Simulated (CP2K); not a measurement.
**NEXAFS of chlorine from linear-response TDDFT**

Wanted: line positions and strengths at the Cl L₂,₃ edge of chlorine.

Main program and level: CP2K 2026.2; linear-response TDDFT with core-valence separation, all-electron GAPW.

## 1. Set-up

Bond lengths: Cl1–Cl2 2.020 Å.

## 2. Relaxing the start structure

The start structure is a rough guess, built from the bonding pattern.

Input file run.inp:

```
&GLOBAL
  PROJECT mol
  RUN_TYPE GEO_OPT
  PRINT_LEVEL LOW
  PREFERRED_DIAG_LIBRARY SCALAPACK
&END GLOBAL
&MOTION
  &GEO_OPT
    OPTIMIZER BFGS
    MAX_ITER 60
    MAX_FORCE 6.0E-4
    MAX_DR 6.0E-3
    RMS_DR 3.0E-3
  &END GEO_OPT
&END MOTION
&FORCE_EVAL
  &DFT
    BASIS_SET_FILE_NAME BASIS_MOLOPT_UZH
    POTENTIAL_FILE_NAME POTENTIAL_UZH
    CHARGE 0
    &MGRID
      CUTOFF 320
      REL_CUTOFF 40
    &END MGRID
    &SCF
      EPS_SCF 1.0E-6
      MAX_SCF 60
    &END SCF
    &XC
      &XC_FUNCTIONAL PBE
      &END XC_FUNCTIONAL
    &END XC
  &END DFT
  &SUBSYS
    &CELL
      ABC 10 10 10
      PERIODIC XYZ
    &END CELL
    &TOPOLOGY
      &CENTER_COORDINATES
      &END CENTER_COORDINATES
    &END TOPOLOGY
    &COORD
      Cl    1.010000    0.000000    0.000000
      Cl   -1.010000    0.000000    0.000000
    &END COORD
    &KIND Cl
      BASIS_SET TZV2P-MOLOPT-PBE-GTH-q7
      POTENTIAL GTH-PBE-q7
    &END KIND
  &END SUBSYS
&END FORCE_EVAL
```

Run with:

```sh
OMP_NUM_THREADS=2 cp2k.psmp -i run.inp -o run.out
```

Numbers of over 12 decimals in the logs are rounded to 6 here.

Output:

```text
 [... set-up and first SCF ...]
    10 DIIS/Diag.  0.16E-05    0.3     0.00000061       -29.9308031381  5.04E-13
  *** SCF run converged in    10 steps ***
  Electronic density on regular grids:        -14.0000000000       -0.0000000000
  Core density on regular grids:               13.9999999988       -0.0000000012
  Total charge density on r-space grids:       -0.0000000012
  Total charge density g-space grids:          -0.0000000012
  Overlap energy of the core charge distribution:               5.9962e-10
[...]
Total charge density on r-space grids:       -0.0000000012
  Total charge density g-space grids:          -0.0000000012
  Overlap energy of the core charge distribution:               9.0039e-10
  Self energy of the core charge distribution:                -67.403353
  Core Hamiltonian energy:                                     15.385496
  Hartree energy:                                              27.856377
  Exchange-correlation energy:                                 -5.769437
  Total energy:                                               -29.930916
 ENERGY| Total FORCE_EVAL ( QS ) energy [hartree]            -29.930916
```

Run time: 14 s. Hardware: 2 threads of Arm Neoverse V1, shared host; peak memory 0.58 GiB.

The optimisation converged. Bond lengths (Å): Cl1–Cl2 2.002.

## 3. Cl L₂,₃ edge, PBEh(45%), aug-pc-2

One atom of each bonding pattern is excited: Cl1 (bonded to Cl), counted 2 times.

Input file run.inp:

```
&GLOBAL
  PROJECT mol
  RUN_TYPE ENERGY
  PRINT_LEVEL LOW
  PREFERRED_DIAG_LIBRARY SCALAPACK
&END GLOBAL
&FORCE_EVAL
  &DFT
    BASIS_SET_FILE_NAME EMSL_BASIS_SETS
    POTENTIAL_FILE_NAME POTENTIAL
    AUTO_BASIS RI_XAS MEDIUM
    CHARGE 0
    &MGRID
      CUTOFF 300
      REL_CUTOFF 50
      NGRIDS 5
    &END MGRID
    &QS
      METHOD GAPW
    &END QS
    &POISSON
      PERIODIC NONE
      PSOLVER WAVELET
    &END POISSON
    &SCF
      SCF_GUESS ATOMIC
      EPS_SCF 1.0E-07
      MAX_SCF 60
    &END SCF
    &RELATIVISTIC
      METHOD ZORA
      ZORA_TYPE MP
      TRANSFORMATION ATOM
    &END RELATIVISTIC
    &XC
      &XC_FUNCTIONAL
        &HYB_GGA_XC_PBEH
          _BETA 0.45
        &END HYB_GGA_XC_PBEH
      &END XC_FUNCTIONAL
      &HF
        FRACTION 0.45
        &MEMORY
          MAX_MEMORY 3000
        &END MEMORY
      &END HF
    &END XC
    &XAS_TDP
      &DONOR_STATES
        DEFINE_EXCITED BY_INDEX
        ATOM_LIST 1
        STATE_TYPES 2p
        N_SEARCH 10
        LOCALIZE
      &END DONOR_STATES
      TAMM_DANCOFF T
      N_EXCITED 16
      EXCITATIONS RCS_SINGLET
      EXCITATIONS RCS_TRIPLET
      SOC
      GRID Cl 150 200
      &KERNEL
        RI_REGION 3
        &XC_FUNCTIONAL
          &HYB_GGA_XC_PBEH
            _BETA 0.45
          &END HYB_GGA_XC_PBEH
        &END XC_FUNCTIONAL
        &EXACT_EXCHANGE
          FRACTION 0.45
        &END EXACT_EXCHANGE
      &END KERNEL
    &END XAS_TDP
    &LOCALIZE
    &END LOCALIZE
  &END DFT
  &SUBSYS
    &CELL
      ABC 11 11 11
      PERIODIC NONE
    &END CELL
    &TOPOLOGY
      &CENTER_COORDINATES
      &END CENTER_COORDINATES
    &END TOPOLOGY
    &COORD
      Cl    1.000892   -0.000000   -0.000000
      Cl   -1.000892    0.000000    0.000000
    &END COORD
    &KIND Cl
      BASIS_SET aug-pc-2
      POTENTIAL ALL
    &END KIND
  &END SUBSYS
&END FORCE_EVAL
```

Output:

```text
[banner, memory and clock lines left out]
 [... set-up lines ...]
 [... banner ...]
 TOTAL NUMBERS AND MAXIMUM NUMBERS
  Total number of            - Atomic kinds:                                   1
                             - Atoms:                                          2
                             - Shell sets:                                    26
                             - Shells:                                        32
                             - Primitive Cartesian functions:                 60
                             - Cartesian basis functions:                    118
                             - Spherical basis functions:                    100
  Maximum angular momentum of the orbital basis functions:                     3
 SCF PARAMETERS         Density guess:                                    ATOMIC
                        max_scf:                                              60
                        max_scf_history:                                       0
                        max_diis:                                              4
                        eps_scf:                                        1.00E-07
                        eps_scf_history:                                0.00E+00
                        eps_diis:                                       1.00E-01
                        eps_eigval:                                     1.00E-05
                        level_shift [a.u.]:                             0.000000
                        Mixing method:                           DIRECT_P_MIXING
                        No outer SCF
 Extrapolation method: initial_guess
 Number of electrons:                                                         34
 Number of occupied orbitals:                                                 17
 Number of molecular orbitals:                                                17
 Number of orbital functions:                                                100
 Number of independent orbital functions:                                    100
 SCF WAVEFUNCTION OPTIMIZATION
  Step     Update method      Time    Convergence         Total energy    Change
     1 P_Mix/Diag. 0.40E+00    5.2     0.28310712      -924.2261172912 -9.24E+02
     2 P_Mix/Diag. 0.40E+00    1.2     0.18136947      -924.1567320587  6.94E-02
     3 P_Mix/Diag. 0.40E+00    1.2     0.11457400      -924.1294990760  2.72E-02
     4 P_Mix/Diag. 0.40E+00    1.2     0.07190169      -924.1186978230  1.08E-02
     5 DIIS/Diag.  0.51E-02    1.2     0.04767282      -924.1143093693  4.39E-03
     6 DIIS/Diag.  0.44E-03    1.2     0.00023871      -924.1109014850  3.41E-03
     7 DIIS/Diag.  0.87E-03    1.2     0.00015833      -924.1109010573  4.28E-07
     8 DIIS/Diag.  0.77E-05    1.2     0.00001203      -924.1109016578 -6.00E-07
     9 DIIS/Diag.  0.88E-05    1.2     0.00000472      -924.1109016579 -8.01E-11
    10 DIIS/Diag.  0.64E-06    1.2     0.00000049      -924.1109016579 -6.42E-11
    11 DIIS/Diag.  0.26E-06    1.2     0.00000011      -924.1109016579 -2.27E-13
    12 DIIS/Diag.  0.31E-07    1.2     0.00000002      -924.1109016579  2.39E-12
  *** SCF run converged in    12 steps ***
  Electronic density on regular grids:        -16.1165732033       17.8834267967
  Core density on regular grids:               34.0000000000        0.0000000000
  Hard and soft densities (Lebedev):          -41.2616500979      -23.3782238837
  Total Rho_soft + Rho1_hard - Rho1_soft      -33.9999994175
  Total charge density (r-space):               0.0000005825
  Total Rho_soft + Rho0_soft (g-space):         0.0000004274
  Overlap energy of the core charge distribution:               5.22824e-09
  Self energy of the core charge distribution:               -397.684853
  Core Hamiltonian energy:                                   -535.392041
  Hartree energy:                                              64.679382
  Exchange-correlation energy:                                 -4.312967
  Hartree-Fock Exchange energy:                               -24.779001
  GAPW| Exc from hard and soft atomic rho1:                   -27.156837
  GAPW| local Eh = 1 center integrals:                          0.535415
  Total energy:                                              -924.110902
  !===========================================================================!
  !                              XAS TDP                                      !
  !    Starting TDDFPT driven X-rays absorption spectroscopy calculations     !
  !===========================================================================!
  # Create and initialize the XAS_TDP environment
 LOCALIZE| The spread relative to a set of orbitals is computed
 LOCALIZE| Orbitals to be localized: Those with index between          1 and       10
 LOCALIZE| Spread defined by the Berry phase operator
 LOCALIZE| Optimal unitary transformation generated by Jacobi algorithm
  XAS_TDP| Reference calculation: Restricted Closed-Shell Kohn-Sham
  XAS_TDP| Tamm-Dancoff Approximation (TDA): On
  XAS_TDP| Transition Dipole Representation: VELOCITY
  XAS_TDP| EPS_PGF_XAS: 1.0E-05 (= EPS_PGF_ORB)
  XAS_TDP| EPS_FILTER: 1.0E-10
  XAS_TDP| Radial Grid(s) Info: Kind,  na,  nr
                                  Cl, 150, 200
  XAS_TDP| RI Region's Radius:  3.00 Ang
  XAS_TDP| XC Kernel Functional(s) used for the kernel:
 [... set-up lines ...]
  XAS_TDP| Exact Exchange Kernel: Yes
  EXACT_EXCHANGE| Scale: 0.450
  EXACT_EXCHANGE| Potential : Coulomb
  EXACT_EXCHANGE| EPS_SCREENING: 1.0E-08
  XAS_TDP| Overlap matrix occupation:  1.00
  # Localizing core orbitals for better identification
    Spread Functional     sum_in -w_i ln(|z_in|^2)    sum_in w_i(1-|z_in|^2)
                          sum_in w_i(1-|z_in|^2)/n
    Initial Spread (Berry) :                39.6219309452       33.5813101085
                                             3.3581310108
    Localization by iterative Jacobi rotation
    Localization  for spin   1 converged in   4090 iterations
    Spread Functional     sum_in -w_i ln(|z_in|^2)    sum_in w_i(1-|z_in|^2)
                          sum_in w_i(1-|z_in|^2)/n
    Total Spread (Berry) :                   1.3638806522        1.3604388851
                                             0.1360438885
  # Diagonalize localized MOs wrt the KS matrix in the subspace of each excited
    atom for better donor state identification.
  # Assign the relevant subset of the   10  lowest energy MOs to excited atoms
                    Associated    Associated        Distance to   MO spread (Ang^2)
  Spin  MO index    atom index     atom kind    MO center (Ang)   -w_i ln(|z_ij|^2)
     1         1             1            Cl          5.939E-08           3.171E-03
     1         3             1            Cl          1.520E-03           6.561E-02
     1         6             1            Cl          1.274E-03           5.743E-02
     1         7             1            Cl          1.640E-04           5.725E-02
     1         8             1            Cl          1.640E-04           5.725E-02
  # Integrating the xc kernel on the atomic grids ...
      Excited atom, natoms in RI_REGION:
                 1                    2
  # Computing the RI 3-center Coulomb integrals ...
  # Computing the RI 3-center Exchange integrals for batch    1(/   1) of 1 atoms of kind: Cl
  # Start of calculations for donor state of type 2p for atom   1 of kind Cl
    The following localized MO(s) have been associated with the donor state(s)
    based on the overlap with the components of a minimal STO basis:
                                             Spin   MO index     overlap(sum)
                                                1          6          1.03646
                                                1          7          1.03646
                                                1          8          0.99670
    The next best overlap for spin 1 is 0.00668 for MO with index    3
    Mulliken population analysis retricted to the associated MO(s) yields:
                                                  Spin  MO index     charge
                                                     1         6      1.000
                                                     1         7      1.000
                                                     1         8      1.000
    Calculations done:
    First singlet XAS excitation energy (eV):                196.952251
    First triplet XAS excitation energy (eV):                196.616294
    First SOC XAS excitation energy (eV):                    196.105850
  !===========================================================================!
  !     End of TDDFPT driven X-rays absorption spectroscopy calculations      !
  !===========================================================================!
 ENERGY| Total FORCE_EVAL ( QS ) energy [hartree]           -924.110902
```

Elapsed: 31 s, on 2 threads; peak memory 1.4 GiB.

100 basis functions. The leading line of an atom is its first one with 35 % of the strongest within 2.5 eV of its lowest line over the strength cut. The first lines with a strength over 0.0003, states within 0.01 eV together:

```
                       atom  energy (eV)  states  strength, one atom
Cl1 (bonded to Cl), 2 alike       196.31       2              0.0055
                                  197.82       2              0.0041
                                  203.35       2              0.0008
                                  203.49       2              0.0009
                                  203.55       1              0.0058
                                  204.35       1              0.0004
                                  204.41       4              0.0006
```

Broadened with Gaussians of full width 0.5 eV, alike atoms added (oscillator strength per eV; rows of zeros left out):

```
E (eV)    sum
195.75  0.001
196.00  0.007
196.25  0.020
196.50  0.014
196.75  0.002
197.50  0.005
197.75  0.015
198.00  0.011
198.25  0.002
203.00  0.002
203.25  0.013
203.50  0.027
203.75  0.016
204.00  0.004
204.25  0.007
204.50  0.010
204.75  0.013
205.00  0.025
205.25  0.023
205.50  0.042
205.75  0.078
206.00  0.087
206.25  0.122
206.50  0.096
206.75  0.024
207.00  0.011
207.25  0.035
207.50  0.055
207.75  0.088
208.00  0.078
208.25  0.042
208.50  0.040
208.75  0.024
209.00  0.030
209.25  0.047
209.50  0.027
209.75  0.016
210.00  0.026
210.25  0.015
```

## 4. GW2X correction, Cl L₂,₃ edge

Changed: GW2X switched on. The orbitals of the earlier run with this functional and basis are copied in, so most of the SCF is skipped.

Changes to run.inp since step 3:

```diff
@@ -25,3 +25,3 @@
     &SCF
-      SCF_GUESS ATOMIC
+      SCF_GUESS RESTART
       EPS_SCF 1.0E-07
@@ -72,2 +72,4 @@
       &END KERNEL
+      &GW2X
+      &END GW2X
     &END XAS_TDP
```

Output:

```text
 [... SCF ...]
 Total energy:                                              -924.110902
 [...]
  # Start of calculations for donor state of type 2p for atom   1 of kind Cl
    The following localized MO(s) have been associated with the donor state(s)
    based on the overlap with the components of a minimal STO basis:
                                             Spin   MO index     overlap(sum)
                                                1          6          1.04584
                                                1          7          1.04584
                                                1          8          0.99670
    The next best overlap for spin 1 is 0.00668 for MO with index    3
    Mulliken population analysis retricted to the associated MO(s) yields:
                                                  Spin  MO index     charge
                                                     1         6      1.000
                                                     1         7      1.000
                                                     1         8      1.000
    - GW2X correction for donor MO with spin  1 and MO index    6:
                             iteration                convergence (eV)
                                     1                       10.699303
                                     2                        1.267154
                                     3                        0.007821
      Final GW2X shift for this donor MO (eV):   2.550886
    - GW2X correction for donor MO with spin  1 and MO index    7:
                             iteration                convergence (eV)
                                     1                       10.782809
[...]
Final GW2X shift for this donor MO (eV):   2.684412
    - GW2X correction for donor MO with spin  1 and MO index    8:
                             iteration                convergence (eV)
[...]
2                        1.286147
                                     3                        0.008091
      Final GW2X shift for this donor MO (eV):   2.684412
    Calculations done:
    First singlet XAS excitation energy (eV):                199.636662
    First triplet XAS excitation energy (eV):                199.167222
    First SOC XAS excitation energy (eV):                    198.696833
    Ionization potentials for XPS (GW2X + SOC):              209.061480
                                                             207.677927
                                                             207.492263
  !===========================================================================!
  !     End of TDDFPT driven X-rays absorption spectroscopy calculations      !
  !===========================================================================!
 ENERGY| Total FORCE_EVAL ( QS ) energy [hartree]           -922.926542
```

It took 19 s on 2 threads; peak memory 1.4 GiB; 32 s of CPU time.

The closing ENERGY line (-922.927 Ha) differs from the SCF total energy (-924.111 Ha); it is printed after the GW2X step and isn't used here.

The lowest line over the strength cut lies at 198.98 eV, against 196.31 eV (PBEh(45%), aug-pc-2).

Core ionisation energies at this level: Cl1 207.49/207.68/209.06 eV; the 2p½ level lies 1.48 eV above the 2p3/2 pair.

## 5. Another functional, Cl L₂,₃ edge

Changed: functional from PBEh(45%) to PBE0.

Changes to run.inp since step 3:

```diff
@@ -37,3 +37,2 @@
         &HYB_GGA_XC_PBEH
-          _BETA 0.45
         &END HYB_GGA_XC_PBEH
@@ -41,3 +40,3 @@
       &HF
-        FRACTION 0.45
+        FRACTION 0.25
         &MEMORY
@@ -65,3 +64,2 @@
           &HYB_GGA_XC_PBEH
-            _BETA 0.45
           &END HYB_GGA_XC_PBEH
@@ -69,3 +67,3 @@
         &EXACT_EXCHANGE
-          FRACTION 0.45
+          FRACTION 0.25
         &END EXACT_EXCHANGE
```

Output:

```text
 [... SCF ...]
 Total energy:                                              -924.059827
 [...]
  # Start of calculations for donor state of type 2p for atom   1 of kind Cl
    The following localized MO(s) have been associated with the donor state(s)
    based on the overlap with the components of a minimal STO basis:
                                             Spin   MO index     overlap(sum)
                                                1          6          1.08134
[...]
1         8      1.000
    Calculations done:
    First singlet XAS excitation energy (eV):                192.962848
    First triplet XAS excitation energy (eV):                192.712741
    First SOC XAS excitation energy (eV):                    192.183698
  !===========================================================================!
  !     End of TDDFPT driven X-rays absorption spectroscopy calculations      !
  !===========================================================================!
 ENERGY| Total FORCE_EVAL ( QS ) energy [hartree]           -924.059827
```

Run time: 30 s. Hardware: 2 threads; peak memory 1.4 GiB.

The lowest line over the strength cut lies at 192.37 eV, against 196.31 eV (PBEh(45%), aug-pc-2).

[end of part 1 of 2]

[Banner, clock and machine lines of the logs are left out without a mark of their own.]

[Logs are printed without paths, hosts, clocks, repeated set-up lines and the standing remarks that a program may print on its own settings, such as how far it seeks lower states.]

[Hosts, paths, dates, database ids (printed as entryN), source tags and the programs' standing remarks are cut or masked in the printed files.]
